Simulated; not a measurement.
# Thickness series of a Ag/LiH/VN junction, part 2 of 6

Aim: the conductance of Ag/LiH/VN junctions as the barrier thickens. The lower electrode is Ag fcc(111), the upper one VN rock salt(111); the barrier is LiH rock salt(111) (Li and H faces). In the first transport cell, after relaxation, the nearest pair of electrode and barrier is Ag–Li at 2.56 Å, along the normal, at the lower face and V–H at 2.00 Å, at a slant, at the upper one. All share a net of side 2.835 Å, which strains the lower electrode by -3.4 %, the upper one by -2.7 % and the barrier by +0.0 %, against typed lattice constants near PBE's. The first steps treat the bulk electrodes alone.

PBE DFT, plane waves, PAW files (the session's first sound run).

So far: The structure; The strained electrode, 3 atoms, electrode Ag fcc(111); Layer spacing of the electrode, 6 atoms, electrode VN rock salt(111).

### 4. Relaxing the interfaces

System of this step: Ag/LiH/VN. The cell holds 16 atoms: 4 Ag, 4 Li, 4 H, 2 V and 2 N. Cell: a = 2.835 Å, b = 2.835 Å, c = 38.978 Å, α = 90.0°, β = 90.0°, γ = 120.0°. Vacuum lies along c.

The starting distances are typed guesses, too rough for a quantity that is exponential in distance. A short slab in vacuum serves: only the barrier and the layers next to it are taken over, and later cells can add or drop layers in the barrier's middle. The dipole correction removes the field that unlike faces would set up across the vacuum.

input.yaml reads:

```yaml
crystal:
  lattice:
    - [2.835, 0.0, 0.0]
    - [-1.4175, 2.4551820197, 0.0]
    - [0.0, 0.0, 38.9778494044]
  atoms:
    - { symbol: Ag, position: [0.0, 0.0, 0.2052447768] }
    - { symbol: Ag, position: [0.33333333, 0.66666667, 0.2681745875] }
    - { symbol: Ag, position: [0.66666667, 0.33333333, 0.3311043982] }
    - { symbol: Ag, position: [0.0, 0.0, 0.3940342089] }
    - { symbol: Li, position: [0.0, 0.0, 0.4653567688] }
    - { symbol: H, position: [0.33333333, 0.66666667, 0.4950590145] }
    - { symbol: Li, position: [0.66666667, 0.33333333, 0.5247612602] }
    - { symbol: H, position: [0.0, 0.0, 0.5544635059] }
    - { symbol: Li, position: [0.33333333, 0.66666667, 0.5841657516] }
    - { symbol: H, position: [0.66666667, 0.33333333, 0.6138679973] }
    - { symbol: Li, position: [0.0, 0.0, 0.643570243] }
    - { symbol: H, position: [0.33333333, 0.66666667, 0.6732724887] }
    - { symbol: V, position: [0.66666667, 0.33333333, 0.7014936455] }
    - { symbol: "N", position: [0.0, 0.0, 0.7325808381] }
    - { symbol: V, position: [0.33333333, 0.66666667, 0.7636680307] }
    - { symbol: "N", position: [0.66666667, 0.33333333, 0.7947552232] }
kpoints:
  mp_grid: { grid: [12, 12, 1] }
scf:
  occupations: { method: fermi_dirac, width: 0.1 }
  max_iter: 150
hamiltonian:
  xc: pbe
efield:
  axis: 3
  dipole_correction: true
relax:
  f_tol: 0.04
  max_steps: 60
output:
  forces: true
```

Run with:

```sh
> dft run input.yaml --threads 4 --pin off --max-ram 10240MiB --backend cpu --events-out ev --progress --plain --runs-dir out
```

Numbers of over 12 decimals in the logs are rounded to 6 here.

Output:

```text
[...]
Crystal: 16 atoms, lattice volume = 271.303 Å³
Basis set: ecut = 420 eV, 5351 PW (Γ), exchange–correlation on 40×40×540 points (8 copies of the dense FFT grid, shifted against one another)
Bands: 80, of which v1, the nominal top of the filled ones, is band 64 counted from 1 (63 counted from 0)
Symmetry: 6 space group operations
[...]
k-points: 19 of 144 (time reversal used)
[...]
SCF iter   1: F=—  HF=-37841.564800 eV  |F-HF|=—  |Δ(HF+E_count)|=         —  Δρ=2.17e-2  dr2=1.74e1  ethr=1.77e-3  p=-0.115 e·Å  D=-7.68e-2 V/Å  ΔV_dip=3.00 eV  dr2_dipole=6.64e0  V_vac-E_F(+/−)=7.65/4.66 eV  ⟨swp⟩=8.1  Hψ=6521  notcnv=0  defer=17
efield: sawtooth ramp at fractional position 0.9500 (placed from the atoms, in the widest stretch of the axis that holds none; the zero of the levels goes with the place), width 0.1000; the density the first Hamiltonian is built on has a dipole p = -0.115 e·Å; the dipole correction subtracts the counter field D = -7.68e-2 V/Å, which shifts the + side's vacuum level by +3.00 eV against the − side's; the planar-averaged density in the ramp window peaks in size at 1.0e-4 e/Å³
[...]
SCF iter   2: F=—  HF=-37841.435290 eV  |F-HF|=—  |Δ(HF+E_count)|=   1.30e-1  Δρ=1.16e-2  dr2=1.51e0  ethr=1.77e-3  p=-0.106 e·Å  D=-7.08e-2 V/Å  ΔV_dip=2.76 eV  dr2_dipole=1.22e-2  V_vac-E_F(+/−)=7.32/4.56 eV  ⟨swp⟩=2.0  Hψ=1960  notcnv=0  defer=29
[...]
SCF iter   7: F=-37841.402880 eV  HF=-37841.402888 eV  |F-HF|=7.67e-6  |Δ(HF+E_count)|=   2.32e-6  Δρ=2.96e-5  dr2=8.98e-6  ethr=3.12e-8  p=-0.107 e·Å  D=-7.15e-2 V/Å  ΔV_dip=2.79 eV  dr2_dipole=1.31e-6  V_vac-E_F(+/−)=7.39/4.60 eV  ⟨swp⟩=3.7  Hψ=5397  notcnv=0
SCF 1 converged in 7 iterations: F = -37841.402880 eV  dr2 = 8.98e-6
[...]
relax step   1: F+E_penalty+E_count = -37841.40287995 eV  Δ(F+E_penalty+E_count) = +0.000e0 eV  max|allowed force component| = 3.756e0 eV/Å  Δτ_max = 0.0000 Å  (7 SCF iters, dr2 threshold 4.00e-5 eV, accepted)
[...]
SCF iter   1: F=—  HF=-37842.261611 eV  |F-HF|=—  |Δ(HF+E_count)|=         —  Δρ=1.95e-2  dr2=1.09e1  ethr=3.10e-3  p=-0.107 e·Å  D=-7.15e-2 V/Å  ΔV_dip=2.79 eV  dr2_dipole=2.86e0  V_vac-E_F(+/−)=7.28/4.49 eV  ⟨swp⟩=4.3  Hψ=3739  notcnv=0  defer=12
efield: sawtooth ramp at fractional position 0.9500 (handed on by an earlier solve), width 0.1000; the density the first Hamiltonian is built on has a dipole p = -0.107 e·Å; the dipole correction subtracts the counter field D = -7.15e-2 V/Å, which shifts the + side's vacuum level by +2.79 eV against the − side's; the planar-averaged density in the ramp window peaks in size at 6.8e-6 e/Å³
[...]
SCF iter   2: F=—  HF=-37842.032413 eV  |F-HF|=—  |Δ(HF+E_count)|=   2.29e-1  Δρ=8.09e-3  dr2=8.10e-1  ethr=3.10e-3  p=-0.081 e·Å  D=-5.40e-2 V/Å  ΔV_dip=2.10 eV  dr2_dipole=5.27e-1  V_vac-E_F(+/−)=6.81/4.71 eV  ⟨swp⟩=2.0  Hψ=2141  notcnv=0  defer=30
[...]
SCF iter   8: F=-37842.009930 eV  HF=-37842.009943 eV  |F-HF|=1.30e-5  |Δ(HF+E_count)|=   1.66e-6  Δρ=2.36e-5  dr2=1.38e-5  ethr=5.10e-8  p=-0.087 e·Å  D=-5.80e-2 V/Å  ΔV_dip=2.26 eV  dr2_dipole=3.32e-7  V_vac-E_F(+/−)=6.90/4.64 eV  ⟨swp⟩=3.4  Hψ=4125  notcnv=0
SCF 2 converged in 8 iterations: F = -37842.009930 eV  dr2 = 1.38e-5
relax step   2: F+E_penalty+E_count = -37842.00992968 eV  Δ(F+E_penalty+E_count) = -6.070e-1 eV  max|allowed force component| = 2.798e0 eV/Å  Δτ_max = 0.1923 Å  (8 SCF iters, dr2 threshold 1.00e-4 eV, accepted)
[...]
SCF iter   6: F=-37842.247009 eV  HF=-37842.247041 eV  |F-HF|=3.20e-5  |Δ(HF+E_count)|=   7.59e-6  Δρ=5.85e-5  dr2=3.51e-5  ethr=7.81e-8  p=-0.065 e·Å  D=-4.33e-2 V/Å  ΔV_dip=1.69 eV  dr2_dipole=1.83e-6  V_vac-E_F(+/−)=6.30/4.61 eV  ⟨swp⟩=3.0  Hψ=5357  notcnv=0
SCF 3 converged in 6 iterations: F = -37842.247009 eV  dr2 = 3.51e-5
relax step   3: F+E_penalty+E_count = -37842.24700885 eV  Δ(F+E_penalty+E_count) = -2.371e-1 eV  max|allowed force component| = 6.691e-1 eV/Å  Δτ_max = 0.1460 Å  (6 SCF iters, dr2 threshold 1.00e-4 eV, accepted)
[...]
relax step   4: F+E_penalty+E_count = -37842.28014232 eV  Δ(F+E_penalty+E_count) = -3.313e-2 eV  max|allowed force component| = 9.519e-2 eV/Å  Δτ_max = 0.0542 Å  (7 SCF iters, dr2 threshold 2.80e-5 eV, accepted)
SCF iter   1: F=—  HF=-37842.283035 eV  |F-HF|=—  |Δ(HF+E_count)|=         —  Δρ=1.30e-3  dr2=9.66e-2  ethr=4.42e-4  p=-0.061 e·Å  D=-4.10e-2 V/Å  ΔV_dip=1.60 eV  dr2_dipole=6.74e-2  V_vac-E_F(+/−)=6.22/4.62 eV  ⟨swp⟩=3.1  Hψ=2426  notcnv=0  defer=36
[...]
SCF iter   8: F=-37842.282378 eV  HF=-37842.282378 eV  |F-HF|=2.21e-8  |Δ(HF+E_count)|=   3.96e-8  Δρ=2.44e-6  dr2=6.13e-8  ethr=7.81e-11  p=-0.062 e·Å  D=-4.15e-2 V/Å  ΔV_dip=1.62 eV  dr2_dipole=1.21e-9  V_vac-E_F(+/−)=6.23/4.61 eV  ⟨swp⟩=4.2  Hψ=4635  notcnv=0
SCF 5 converged in 8 iterations: F = -37842.282378 eV  dr2 = 6.13e-8
relax step   5: F+E_penalty+E_count = -37842.28237786 eV  Δ(F+E_penalty+E_count) = -2.236e-3 eV  max|allowed force component| = 2.984e-2 eV/Å  Δτ_max = 0.0221 Å  (8 SCF iters, accepted)
SCF converged after 8 iterations
Free energy (F): -37842.282378 eV
[...]
Internal energy: -37842.106075 eV  (E = F + TS)
E sigma→0 (E₀):  -37842.194227 eV
Entropy (-TS):   -0.176302 eV (-11.019 meV/atom)
Fermi energy:    5.420928 eV
Dipole field:    D = -0.041469 V/Å  (p = -0.062175 e·Å, saw-weighted, corrected)
Work function:   Φ+ = 6.2276 eV   Φ− = 4.6111 eV
Levels:          The Fermi level and band energies are counted from a zero that moves with the ramp; work functions are not
[...]
--- Forces (eV/Å), atoms counted from 1 ---
  atom   1  Ag     0.00000000    -0.00000000    -0.00101122
  atom   2  Ag    -0.00000000     0.00000000     0.00089678
  atom   3  Ag    -0.00000000     0.00000000    -0.00388657
  atom   4  Ag    -0.00000000     0.00000000    -0.00849666
  atom   5  Li     0.00000000    -0.00000000     0.00639474
  atom   6  H     -0.00000000     0.00000000    -0.00576206
  atom   7  Li     0.00000000    -0.00000000     0.00153132
  atom   8  H     -0.00000000     0.00000000     0.00538613
  atom   9  Li     0.00000000    -0.00000000    -0.00053075
  atom  10  H     -0.00000000     0.00000000    -0.00208443
  atom  11  Li    -0.00000000     0.00000000     0.01033470
  atom  12  H     -0.00000000    -0.00000000    -0.00871483
  atom  13  V     -0.00000000     0.00000000     0.02984177
  atom  14  N      0.00000000    -0.00000000    -0.01648018
  atom  15  V     -0.00000000     0.00000000    -0.01569641
  atom  16  N     -0.00000000     0.00000000     0.00836442
  max |Σ_I F_I| component: 8.67e-5 eV/Å
--- Relaxed structure (5 steps of the walk, 5 accepted, 0 SCFs on fresh bases) ---
  F+E_penalty+E_count = -37842.28237786 eV   max|allowed force component| = 2.984e-2 eV/Å
  atoms:
    - { symbol: Ag, position: [1.2375956251471908e-18, 0, 0.207677] }
    - { symbol: Ag, position: [0.333333, 0.666667, 0.271262] }
    - { symbol: Ag, position: [0.666667, 0.333333, 0.334081] }
    - { symbol: Ag, position: [2.067680761187664e-18, 0, 0.398098] }
    - { symbol: Li, position: [-7.756219477166856e-19, 0, 0.463832] }
    - { symbol: H, position: [0.333333, 0.666667, 0.491189] }
    - { symbol: Li, position: [0.666667, 0.333333, 0.523247] }
    - { symbol: H, position: [-1.7516002396309945e-18, 0, 0.551021] }
    - { symbol: Li, position: [0.333333, 0.666667, 0.582224] }
    - { symbol: H, position: [0.666667, 0.333333, 0.610869] }
    - { symbol: Li, position: [-9.645726096206757e-19, 0, 0.641674] }
    - { symbol: H, position: [0.333333, 0.666667, 0.675349] }
    - { symbol: V, position: [0.666667, 0.333333, 0.704650] }
    - { symbol: N, position: [0, 0, 0.732411] }
    - { symbol: V, position: [0.333333, 0.666667, 0.767509] }
    - { symbol: N, position: [0.666667, 0.333333, 0.790479] }
```

Elapsed: 77 s, on 4 threads of Arm Neoverse N1, shared host; peak memory 0.9 GiB.

The steps of the relaxation:

| step | energy less that of the first step (eV) | largest force component (eV/Å) |
| --- | --- | --- |
| 1 | 0.0000 | 3.7564 |
| 2 | -0.6070 | 2.7985 |
| 3 | -0.8441 | 0.6691 |
| 4 | -0.8773 | 0.0952 |
| 5 | -0.8795 | 0.0298 |

The run keeps the 6 symmetry operations that it works with, so distortions that break them were not tested.

The atoms that moved most (Å):

```csv
atom,dx,dy,dz,length
N16,0.000,0.000,-0.167,0.167
Ag4,0.000,0.000,0.158,0.158
H6,0.000,0.000,-0.151,0.151
V15,0.000,0.000,0.150,0.150
H8,0.000,0.000,-0.134,0.134
V13,0.000,0.000,0.123,0.123
Ag2,0.000,0.000,0.120,0.120
H10,0.000,0.000,-0.117,0.117
```

Numbers from this step:

| Item | Value |
| --- | --- |
| free energy | -37842.2824 eV |
| Fermi energy | 5.421 eV |
| work function, upper face | 6.228 eV |
| work function, lower face | 4.611 eV |
| dipole moment | -0.06217 e·Å |
| dipole field | -0.04147 V/Å |

The largest force component on a free atom ends at 0.030 eV/Å. The work functions of the outer faces are 4.61 and 6.23 eV.

[end of part 2 of 6]

[Logs are printed without paths, hosts, clocks, repeated set-up lines and the standing remarks that a program may print on its own settings, such as how far it seeks lower states.]

[Hosts, paths, dates, database ids (printed as entryN), source tags and the programs' standing remarks are cut or masked in the printed files.]
